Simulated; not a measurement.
**H-type MoSe2 bilayer (3R stacking) in a perpendicular field**

What dipole does a perpendicular field induce in the H-type MoSe2 bilayer (3R stacking), and does the gap follow? A positive field points along +c.

Program: an electronic-structure code. Level of theory: plane-wave DFT, PBE-D4, built-in PAW, in the first sound run; inputs show where later runs differ. Results are calculated unless marked as measured.

### Step 1. Starting point

The cell holds 6 atoms: 4 Se and 2 Mo. Cell: a = 3.320 Å, b = 3.320 Å, c = 51.362 Å, α = 90.0°, β = 90.0°, γ = 120.0°. Regions: layer 1: 2H-MoSe2, 3 atoms (2 Se and 1 Mo); layer 2: 2H-MoSe2, 3 atoms (2 Se and 1 Mo). Vacuum lies along c.

Coordinates:

```cif
data_structure
_symmetry_space_group_name_H-M 'P 1'
_symmetry_Int_Tables_number 1
_cell_length_a 3.3200
_cell_length_b 3.3200
_cell_length_c 51.3621
_cell_angle_alpha 90.000
_cell_angle_beta 90.000
_cell_angle_gamma 120.000
_cell_volume 490.29
loop_
_atom_site_label
_atom_site_type_symbol
_atom_site_fract_x
_atom_site_fract_y
_atom_site_fract_z
_atom_site_occupancy
Se1 Se 0.33333 0.66667 0.40107 1
Mo2 Mo 0.00000 0.00000 0.43545 1
Se3 Se 0.33333 0.66667 0.46982 1
Se4 Se 0.66667 0.33333 0.53018 1
Mo5 Mo 0.33333 0.66667 0.56455 1
Se6 Se 0.66667 0.33333 0.59893 1
```

### Step 2. Relaxing the slab

The starting cell is a guess, so the in-plane lattice and the atoms are relaxed first, with the slab cut off from its images along the normal.

input.yaml reads:

```yaml
crystal:
  lattice:
    - [3.32, 0.0, 0.0]
    - [-1.66, 2.8752043406, 0.0]
    - [0.0, 0.0, 51.362127347]
  atoms:
    - { symbol: Se, position: [0.3333333333, 0.6666666667, 0.4010737301] }
    - { symbol: Mo, position: [0.0, 0.0, 0.4354479262] }
    - { symbol: Se, position: [0.3333333333, 0.6666666667, 0.4698221222] }
    - { symbol: Se, position: [0.6666666667, 0.3333333333, 0.5301778778] }
    - { symbol: Mo, position: [0.3333333333, 0.6666666667, 0.5645520738] }
    - { symbol: Se, position: [0.6666666667, 0.3333333333, 0.5989262699] }
  periodic: [true, true, false]
kpoints:
  mp_grid: { grid: [12, 12, 1] }
hamiltonian:
  xc: pbe
  dispersion: d4
scf:
  occupations: { method: fermi_dirac, width: 0.05 }
  convergence: { dr2_threshold: 1.0e-09 }
relax:
  f_tol: 0.004
  max_steps: 90
  cell: {}
output:
  write_potential: true
  write_density: true
  volumetric_format: npy
```

Run with:

```
dft run input.yaml --threads 4 --pin off --max-ram 6144MiB --backend cpu --events-out ev --progress --plain --runs-dir out
```

Numbers of over 12 decimals in the logs are rounded to 6 here.

What it wrote:

```text
Warning: relax.cell: scf.convergence.dr2_threshold = 1e-9 eV is looser than the 1.4759734435e-10 eV advised for a relaxation that steers and ends on the stress (1e-10 eV for each atom of the cell: 6, times the square of relax.cell.stress_2d_tol = 0.05 N/m over 20.2 Å (the atoms' height at the walk's start and 5 Å past either face), 2.480e-2 GPa, over a crystal's default 0.05). What an SCF threshold leaves in a stress goes as its square root, and in the free energy as the threshold itself, and one threshold admits the most on a small cell: [figures from the program's tests cut] Set scf.convergence.dr2_threshold to 1.4759734435e-10 eV or tighter. [rest of the remark cut]
Engine: dft, x86_64-unknown-linux-gnu
Pseudopotentials: kind: paw
Pseudopotential: Se, paw, valence charge 16, recommended cutoff 420 eV (normal), Se.paw
Pseudopotential: Mo, paw, valence charge 14, recommended cutoff 420 eV (normal), Mo.paw
Functional definition: PBE
  parameter kappa = 0.804
  parameter beta = 0.066725
  exchange = pbe_x(kappa = kappa, mu = beta*pi^2/3)
  correlation = pbe_c(beta = beta)
Crystal: 6 atoms, lattice volume = 490.286 Å³
Basis set: ecut = 420 eV, 9735 PW (Γ), exchange–correlation on 48×48×720 points (8 copies of the dense FFT grid, shifted against one another)
Bands: 56, of which v1, the nominal top of the filled ones, is band 46 counted from 1 (45 counted from 0)
Symmetry: 6 space group operations
Space group: P3m1 (ITA 156), of the structure as read, at distance tolerance 7.9e-5 Å
k-points: 19 of 144 (time reversal used)
Non-local potential: Se, projectors of the file, l = 0: 2, l = 1: 2, l = 2: 3, l = 3: 1
Non-local potential: Mo, projectors of the file, l = 0: 3, l = 1: 2, l = 2: 2, l = 3: 1
PAW form: soft (Blöchl's): semilocal exchange-correlation on the pseudo side does not see the compensation charge
PAW one-centre angular grid: Se, 590 points (default); XC on 64 Gauss nodes
PAW one-centre angular grid: Mo, 590 points (default); XC on 64 Gauss nodes
Initial density: superposition of atomic densities (neutral atoms: chi_scale 0, normalization atom), corrected by the library's trained network
Initial wavefunctions: pseudopotential atomic-orbital guess
Functional: x = pbe(κ = 0.804, μ = 0.219515), c = pbe(β = 0.066725)
SCF iter   1: F=—  HF=-31794.567973 eV  |F-HF|=—  |Δ(HF+E_count)|=         —  Δρ=3.02e-3  dr2=1.79e-1  ethr=1.77e-3  ⟨swp⟩=14.9  Hψ=5995  notcnv=0
preconditioner: auto → Resta (q_TF=auto, 2.064 Å⁻¹)  ε∞=2.6  [insulator: Δε(μ)=1.100 eV  Ē_g=7.990 eV  σ=0.050 eV  W_gap=1.00  n_scr=32 (ndim 8)  ℏωp=10.1 eV  f_vac=0.732  D(μ)=0.00/eV (n_scr^D=0)  ε∞_Penn≈2.6  vacuum switching on, ρ_ref=4.6e-3 e/Å³]
SCF iter   2: F=—  HF=-31794.605625 eV  |F-HF|=—  |Δ(HF+E_count)|=   3.77e-2  Δρ=3.63e-3  dr2=5.41e-1  ethr=1.94e-4  ⟨swp⟩=3.9  Hψ=2353  notcnv=0  defer=38  recentre
SCF iter   3: F=—  HF=-31794.563373 eV  |F-HF|=—  |Δ(HF+E_count)|=   4.23e-2  Δρ=1.65e-3  dr2=1.57e-2  ethr=1.94e-4  ⟨swp⟩=3.1  Hψ=1672  notcnv=0  defer=38
SCF iter   4: F=—  HF=-31794.568673 eV  |F-HF|=—  |Δ(HF+E_count)|=   5.30e-3  Δρ=4.18e-4  dr2=3.55e-3  ethr=1.70e-5  ⟨swp⟩=3.1  Hψ=1649  notcnv=0  defer=38
SCF iter   5: F=—  HF=-31794.568635 eV  |F-HF|=—  |Δ(HF+E_count)|=   3.83e-5  Δρ=2.37e-4  dr2=6.24e-4  ethr=3.86e-6  ⟨swp⟩=2.9  Hψ=1466  notcnv=0  defer=38
SCF iter   6: F=—  HF=-31794.568557 eV  |F-HF|=—  |Δ(HF+E_count)|=   7.81e-5  Δρ=9.92e-5  dr2=4.16e-5  ethr=6.78e-7  ⟨swp⟩=2.8  Hψ=1470  notcnv=0  defer=38
SCF iter   7: F=—  HF=-31794.568554 eV  |F-HF|=—  |Δ(HF+E_count)|=   2.93e-6  Δρ=2.62e-5  dr2=1.76e-5  ethr=4.52e-8  ⟨swp⟩=3.2  Hψ=2149  notcnv=0  defer=38
SCF iter   8: F=—  HF=-31794.568549 eV  |F-HF|=—  |Δ(HF+E_count)|=   4.82e-6  Δρ=2.24e-5  dr2=1.56e-5  ethr=1.92e-8  ⟨swp⟩=3.0  Hψ=1501  notcnv=0  defer=38
SCF iter   9: F=—  HF=-31794.568545 eV  |F-HF|=—  |Δ(HF+E_count)|=   4.10e-6  Δρ=9.44e-6  dr2=6.05e-7  ethr=1.69e-8  ⟨swp⟩=2.2  Hψ=1325  notcnv=0  defer=38
SCF iter  10: F=—  HF=-31794.568417 eV  |F-HF|=—  |Δ(HF+E_count)|=   1.28e-4  Δρ=5.58e-6  dr2=6.98e-7  ethr=6.58e-10  ⟨swp⟩=3.3  Hψ=1747  notcnv=0  defer=38
SCF iter  11: F=—  HF=-31794.568417 eV  |F-HF|=—  |Δ(HF+E_count)|=   9.71e-9  Δρ=1.40e-6  dr2=2.48e-8  ethr=6.58e-10  ⟨swp⟩=2.5  Hψ=1287  notcnv=0  defer=38
SCF iter  12: F=—  HF=-31794.568417 eV  |F-HF|=—  |Δ(HF+E_count)|=   3.54e-8  Δρ=4.70e-7  dr2=1.92e-9  ethr=2.70e-11  ⟨swp⟩=3.3  Hψ=2027  notcnv=0  defer=38
SCF iter  13: F=—  HF=-31794.568417 eV  |F-HF|=—  |Δ(HF+E_count)|=   1.11e-8  Δρ=2.23e-7  dr2=2.33e-9  ethr=1.09e-12  ⟨swp⟩=11.9  Hψ=7453  notcnv=0
SCF iter  14: F=-31794.568417 eV  HF=-31794.568417 eV  |F-HF|=6.95e-10  |Δ(HF+E_count)|=   1.07e-9  Δρ=1.12e-7  dr2=4.43e-10  ethr=1.09e-12  ⟨swp⟩=8.1  Hψ=6286  notcnv=0
SCF 1 converged in 14 iterations: F = -31794.568417 eV  dr2 = 4.43e-10
  greatest PAW one-centre occupation: 1.000 electrons in one spin orbital (limit 2), on the Se atom at site 3 (counted from 0), in its partial waves of l = 2
relax step   1: F+E_penalty+E_count = -31794.56841680 eV  Δ(F+E_penalty+E_count) = +0.000e0 eV  max|allowed force component| = 1.384e0 eV/Å  Δτ_max = 0.0000 Å  P = +0.947 N/m  Ω = 490.286 Å³  fix = [c, alpha, beta]  reactions: c +0.000 N/m  (14 SCF iters, accepted)
Crystal: 6 atoms, lattice volume = 505.536 Å³
Basis set: ecut = 420 eV, 9975 PW (Γ), exchange–correlation on 48×48×720 points (8 copies of the dense FFT grid, shifted against one another)
Initial density: handed on by an earlier stage of this run
Initial wavefunctions: those handed on with the density
iter 1 solved again at ethr=3.37e-4 eV; its pass at ethr=3.10e-3 eV (dr2=3.10e-1 eV) is discarded
SCF iter   1: F=—  HF=-31794.693922 eV  |F-HF|=—  |Δ(HF+E_count)|=         —  Δρ=6.95e-3  dr2=3.16e-1  ethr=3.37e-4  ⟨swp⟩=2.8  Hψ=6775  notcnv=0
preconditioner: auto → Resta (q_TF=auto, 2.054 Å⁻¹)  ε∞=2.4  [insulator: Δε(μ)=0.583 eV  Ē_g=8.384 eV  σ=0.050 eV  W_gap=0.99  n_scr=32 (ndim 8)  ℏωp=9.9 eV  f_vac=0.742  D(μ)=0.00/eV (n_scr^D=0)  ε∞_Penn≈2.4  vacuum switching on, ρ_ref=5.1e-3 e/Å³]
SCF iter   2: F=—  HF=-31794.675605 eV  |F-HF|=—  |Δ(HF+E_count)|=   1.83e-2  Δρ=4.91e-3  dr2=2.77e-1  ethr=3.37e-4  ⟨swp⟩=3.5  Hψ=2008  notcnv=0
SCF iter   3: F=—  HF=-31794.642184 eV  |F-HF|=—  |Δ(HF+E_count)|=   3.34e-2  Δρ=2.41e-3  dr2=3.14e-2  ethr=3.01e-4  ⟨swp⟩=3.0  Hψ=1820  notcnv=0  defer=28
SCF iter   4: F=—  HF=-31794.637962 eV  |F-HF|=—  |Δ(HF+E_count)|=   4.22e-3  Δρ=6.75e-4  dr2=1.78e-3  ethr=3.41e-5  ⟨swp⟩=3.0  Hψ=1775  notcnv=0  defer=36
[...]
SCF iter   8: F=—  HF=-31794.879984 eV  |F-HF|=—  |Δ(HF+E_count)|=   1.23e-5  Δρ=2.43e-5  dr2=6.80e-6  ethr=1.79e-7  ⟨swp⟩=2.5  Hψ=1320  notcnv=0  defer=26
SCF iter   9: F=—  HF=-31794.879815 eV  |F-HF|=—  |Δ(HF+E_count)|=   1.69e-4  Δρ=7.54e-6  dr2=9.64e-7  ethr=7.39e-9  ⟨swp⟩=3.5  Hψ=1876  notcnv=0  defer=27
SCF iter  10: F=—  HF=-31794.879815 eV  |F-HF|=—  |Δ(HF+E_count)|=   1.68e-7  Δρ=5.17e-6  dr2=3.56e-7  ethr=1.05e-9  ⟨swp⟩=3.3  Hψ=1642  notcnv=0  defer=27
SCF iter  11: F=—  HF=-31794.879815 eV  |F-HF|=—  |Δ(HF+E_count)|=   1.21e-8  Δρ=2.64e-6  dr2=8.81e-8  ethr=3.87e-10  ⟨swp⟩=2.9  Hψ=1585  notcnv=0  defer=26
SCF iter  12: F=—  HF=-31794.879815 eV  |F-HF|=—  |Δ(HF+E_count)|=   1.25e-8  Δρ=1.16e-6  dr2=1.42e-8  ethr=9.58e-11  ⟨swp⟩=2.5  Hψ=1540  notcnv=0  defer=26
SCF iter  13: F=—  HF=-31794.879815 eV  |F-HF|=—  |Δ(HF+E_count)|=   9.28e-9  Δρ=4.49e-7  dr2=3.84e-9  ethr=1.54e-11  ⟨swp⟩=3.0  Hψ=1668  notcnv=0  defer=26
SCF iter  14: F=-31794.879815 eV  HF=-31794.879815 eV  |F-HF|=5.78e-10  |Δ(HF+E_count)|=   1.40e-9  Δρ=1.57e-7  dr2=2.77e-10  ethr=1.09e-12  ⟨swp⟩=9.2  Hψ=7713  notcnv=0
SCF 3 converged in 14 iterations: F = -31794.879815 eV  dr2 = 2.77e-10
relax step   3: F+E_penalty+E_count = -31794.87981524 eV  Δ(F+E_penalty+E_count) = -2.419e-1 eV  max|allowed force component| = 1.701e-1 eV/Å  Δτ_max = 0.1934 Å  P = -5.051 N/m  Ω = 496.208 Å³  energy of the carried Pulay correction = -1.793e-4 eV  fix = [c, alpha, beta]  reactions: c -0.000 N/m  (14 SCF iters, accepted)
[...]
relax step   4: F+E_penalty+E_count = -31794.88001961 eV  Δ(F+E_penalty+E_count) = -2.044e-4 eV  max|allowed force component| = 1.264e-1 eV/Å  Δτ_max = 0.1192 Å  P = -0.476 N/m  Ω = 482.079 Å³  energy of the carried Pulay correction = +2.521e-4 eV  fix = [c, alpha, beta]  (13 SCF iters, rejected (line search))
[...]
relax step   5: F+E_penalty+E_count = -31794.89127581 eV  Δ(F+E_penalty+E_count) = -1.146e-2 eV  max|allowed force component| = 3.641e-2 eV/Å  Δτ_max = 0.0108 Å  P = -0.665 N/m  Ω = 482.199 Å³  energy of the carried Pulay correction = +2.484e-4 eV  fix = [c, alpha, beta]  reactions: c -0.000 N/m  (13 SCF iters, accepted)
[...]
relax step   6: F+E_penalty+E_count = -31794.89262787 eV  Δ(F+E_penalty+E_count) = -1.352e-3 eV  max|allowed force component| = 2.632e-2 eV/Å  Δτ_max = 0.0153 Å  P = -0.136 N/m  Ω = 479.848 Å³  energy of the carried Pulay correction = +3.214e-4 eV  fix = [c, alpha, beta]  reactions: c -0.000 N/m  (11 SCF iters, accepted)
[...]
relax step   7: F+E_penalty+E_count = -31794.89271895 eV  Δ(F+E_penalty+E_count) = -9.109e-5 eV  max|allowed force component| = 2.311e-3 eV/Å  Δτ_max = 0.0080 Å  P = +0.020 N/m  Ω = 479.536 Å³  energy of the carried Pulay correction = +3.311e-4 eV  fix = [c, alpha, beta]  reactions: c +0.000 N/m  (10 SCF iters, accepted)
Initial wavefunctions: pseudopotential atomic-orbital guess (no wavefunctions were taken with the density)
iter 1 solved again at ethr=2.16e-7 eV; its pass at ethr=3.10e-3 eV (dr2=1.99e-4 eV) is discarded
SCF iter   1: F=—  HF=-31794.892508 eV  |F-HF|=—  |Δ(HF+E_count)|=         —  Δρ=1.48e-5  dr2=1.56e-7  ethr=2.16e-7  ⟨swp⟩=6.5  Hψ=10779  notcnv=0
SCF iter   2: F=—  HF=-31794.892356 eV  |F-HF|=—  |Δ(HF+E_count)|=   1.52e-4  Δρ=7.67e-6  dr2=4.42e-8  ethr=1.69e-10  ⟨swp⟩=5.5  Hψ=3478  notcnv=0
SCF iter   3: F=—  HF=-31794.892356 eV  |F-HF|=—  |Δ(HF+E_count)|=   4.08e-8  Δρ=1.98e-6  dr2=4.88e-8  ethr=4.80e-11  ⟨swp⟩=2.9  Hψ=2101  notcnv=0
SCF iter   4: F=—  HF=-31794.892356 eV  |F-HF|=—  |Δ(HF+E_count)|=  4.07e-10  Δρ=1.26e-6  dr2=3.15e-8  ethr=4.80e-11  ⟨swp⟩=3.0  Hψ=1500  notcnv=0
SCF iter   5: F=—  HF=-31794.892356 eV  |F-HF|=—  |Δ(HF+E_count)|=  9.68e-10  Δρ=6.19e-7  dr2=4.85e-9  ethr=3.42e-11  ⟨swp⟩=2.0  Hψ=1410  notcnv=0
SCF iter   6: F=-31794.892356 eV  HF=-31794.892356 eV  |F-HF|=1.75e-10  |Δ(HF+E_count)|=  1.31e-10  Δρ=1.82e-7  dr2=4.34e-10  ethr=1.09e-12  ⟨swp⟩=14.9  Hψ=8899  notcnv=0
SCF 8 converged in 6 iterations: F = -31794.892356 eV  dr2 = 4.34e-10
relax step   8: F+E_penalty+E_count = -31794.89235584 eV  Δ(F+E_penalty+E_count) = +3.631e-4 eV  max|allowed force component| = 2.360e-3 eV/Å  Δτ_max = 0.0000 Å  P = +0.023 N/m  Ω = 479.536 Å³  fix = [c, alpha, beta]  reactions: c +0.000 N/m  stress off target by 2.32e-2 N/m on what of the cell is left free  SCF on the basis re-selected at this cell (its energy is not comparable with the rows above)  (6 SCF iters)
basis re-selected at this cell: Δ(F+E_penalty+E_count) = +3.631e-4 eV, ΔP = +0.004 N/m vs the last step (what re-selecting the basis moved, of the pressure what is left beyond the Pulay correction that the steps carried, after the strain that the cell walked since its last selection, with what the two solves' SCF thresholds leave and, on support functions, any second-order correction that the steps lacked; it is no m [...]
SCF converged after 6 iterations
Free energy (F): -31794.892356 eV
Harris-Foulkes:  -31794.892356 eV  (|F-HF|=1.75e-10)
Internal energy: -31794.892355 eV  (E = F + TS)
E sigma→0 (E₀):  -31794.892355 eV
Entropy (-TS):   -0.000001 eV (-0.000 meV/atom)
Fermi energy:    -4.500063 eV
--- Per-component energies (eV) ---
  E_band       = -3223.193183
  E_kinetic    = 1359.701019
  E_local      = -732505.192631  (includes V_loc(G=0)·N_el)
  E_nonlocal   = -2095.838697
  E_hartree    = 365142.422773
  E_xc         = -786.004730
  E_vxc        = -853.743692  (∫ρ·V_xc dr)
  E_paw        = -14048.291852  (= ΣΔE_a)
  E_vpaw       = 587.037745  (= ΣTr[D̂ρ^β])
  E_aug_tail   = -0.002276  (compensation charges beyond the density's cutoff)
  E_ewald      = 351140.833678
  E_disp       = -2.519639  (pairwise vdW)
  E_smearing   = -0.000001  (= −TS)
  E_closure    = 0.000000  (closes the sum)
  Σ components = -31794.892356   (vs F -31794.892356, Δ=0.00e0)
--- Forces (eV/Å), atoms counted from 1 ---
  atom   1  Se     0.00000000    -0.00000000     0.00031755
  atom   2  Mo     0.00000000     0.00000000    -0.00042325
  atom   3  Se     0.00000000    -0.00000000     0.00210834
  atom   4  Se     0.00000000    -0.00000000    -0.00235891
  atom   5  Mo    -0.00000000     0.00000000     0.00054980
  atom   6  Se     0.00000000    -0.00000000    -0.00018859
  max |Σ_I F_I| component: 4.94e-6 eV/Å
--- 2D stress c σ (N/m, compression-positive) ---
        0.023154       0.000000       0.000000
        0.000000       0.023154       0.000000
        0.000000       0.000000       0.000000
  P = ½ c Tr σ = 0.0232 N/m
--- Band table (eV; the first three rows and the last of 19) ---
  k-point 0: bands = [... 42 lower, -6.3733, -6.3733, -5.8008, -5.0313, -2.4446, -2.4446, -2.3422, -2.3422, ... 6 higher]
  k-point 1: bands = [... 42 lower, -6.3866, -6.1384, -5.7955, -5.1403, -2.6836, -2.6256, -2.5760, -2.4705, ... 6 higher]
  k-point 2: bands = [... 42 lower, -6.5223, -6.1437, -5.8839, -5.5416, -3.2997, -3.0779, -2.9451, -2.7366, ... 6 higher]
  k-point 18: bands = [... 42 lower, -7.5351, -7.3958, -5.3238, -5.2507, -3.7703, -3.7138, -2.8174, -2.8142, ... 6 higher]
  the weakly bound empty levels are not read free of the cell's end (no_gap_told)
--- Relaxed structure (7 steps of the walk, 6 accepted, 1 SCFs on fresh bases) ---
  F+E_penalty+E_count = -31794.89235584 eV   max|allowed force component| = 2.360e-3 eV/Å   (the final SCF, on the basis selected at the relaxed cell)
  cell:  # Å, volume = 479.5359 Å³
    - [3.283400, -1.3544867673798685e-18, 0]
    - [-1.641700, 2.843507, 0]
    - [0, 0, 51.362127347]
  atoms:
    - { symbol: Se, position: [0.333333, 0.666667, 0.405245] }
    - { symbol: Mo, position: [-1.7139046521276926e-17, -2.467162276908891e-17, 0.437832] }
    - { symbol: Se, position: [0.333333, 0.666667, 0.470365] }
    - { symbol: Se, position: [0.666667, 0.333333, 0.529621] }
    - { symbol: Mo, position: [0.333333, 0.666667, 0.562187] }
    - { symbol: Se, position: [0.666667, 0.333333, 0.594750] }
```

Run time: 67 s. Hardware: 4 threads of Intel Xeon Platinum 8559C (Emerald Rapids), shared host; peak memory 1.4 GiB.

Relaxation path:

| step | energy less that of the first step (eV) | largest force component (eV/Å) | volume (Å³) |
| --- | --- | --- | --- |
| 1 | 0.0000 | 1.3841 | 490.29 |
| 2 | -0.0695 | 1.2736 | 505.54 |
| 3 | -0.3114 | 0.1701 | 496.21 |
| 4 | -0.3116 | 0.1264 | 482.08 |
| 5 | -0.3229 | 0.0364 | 482.20 |
| 6 | -0.3242 | 0.0263 | 479.85 |
| 7 | -0.3243 | 0.0023 | 479.54 |
| 8* | -0.3239 | 0.0024 | 479.54 |

Relaxation steps marked * repeat the geometry before them on a plane-wave basis chosen anew for their cell, so energy and pressure can jump there. Relaxation step 4 was tried and not accepted.

The run keeps the 6 symmetry operations that it works with, so distortions that break them were not tested.

| cell as run | before | after | change |
| --- | --- | --- | --- |
| a (Å) | 3.320 | 3.283 | -1.1 % |
| b (Å) | 3.320 | 3.283 | -1.1 % |

The atoms that moved most (Å, along periodic axes as changes of fractional coordinates times the final cell, across vacuum about the mean position):

| atom | dx | dy | dz | length |
| --- | --- | --- | --- | --- |
| Se6 | 0.000 | 0.000 | -0.214 | 0.214 |
| Se1 | 0.000 | 0.000 | 0.214 | 0.214 |
| Mo2 | 0.000 | 0.000 | 0.122 | 0.122 |
| Mo5 | 0.000 | 0.000 | -0.121 | 0.121 |
| Se4 | 0.000 | 0.000 | -0.029 | 0.029 |
| Se3 | 0.000 | 0.000 | 0.028 | 0.028 |

The relaxed structure:

```cif
data_structure
_symmetry_space_group_name_H-M 'P 1'
_symmetry_Int_Tables_number 1
_cell_length_a 3.2834
_cell_length_b 3.2834
_cell_length_c 51.3621
_cell_angle_alpha 90.000
_cell_angle_beta 90.000
_cell_angle_gamma 120.000
_cell_volume 479.54
loop_
_atom_site_label
_atom_site_type_symbol
_atom_site_fract_x
_atom_site_fract_y
_atom_site_fract_z
_atom_site_occupancy
Se1 Se 0.33333 0.66667 0.40524 1
Mo2 Mo 0.00000 0.00000 0.43783 1
Se3 Se 0.33333 0.66667 0.47037 1
Se4 Se 0.66667 0.33333 0.52962 1
Mo5 Mo 0.33333 0.66667 0.56219 1
Se6 Se 0.66667 0.33333 0.59475 1
```

The lattice constant a goes from 3.320 to 3.283 Å.

(Part 1 of 3 ends here.)

[Logs are printed without paths, hosts, clocks, repeated set-up lines and the standing remarks that a program may print on its own settings, such as how far it seeks lower states.]

[Hosts, paths, dates, database ids (printed as entryN), source tags and the programs' standing remarks are cut or masked in the printed files.]

[Maps of the electrostatic potential energy from the program leave out the sawtooth potential of an applied field or a dipole correction, so their vacuum need not be flat; planar profiles and work functions include it.]
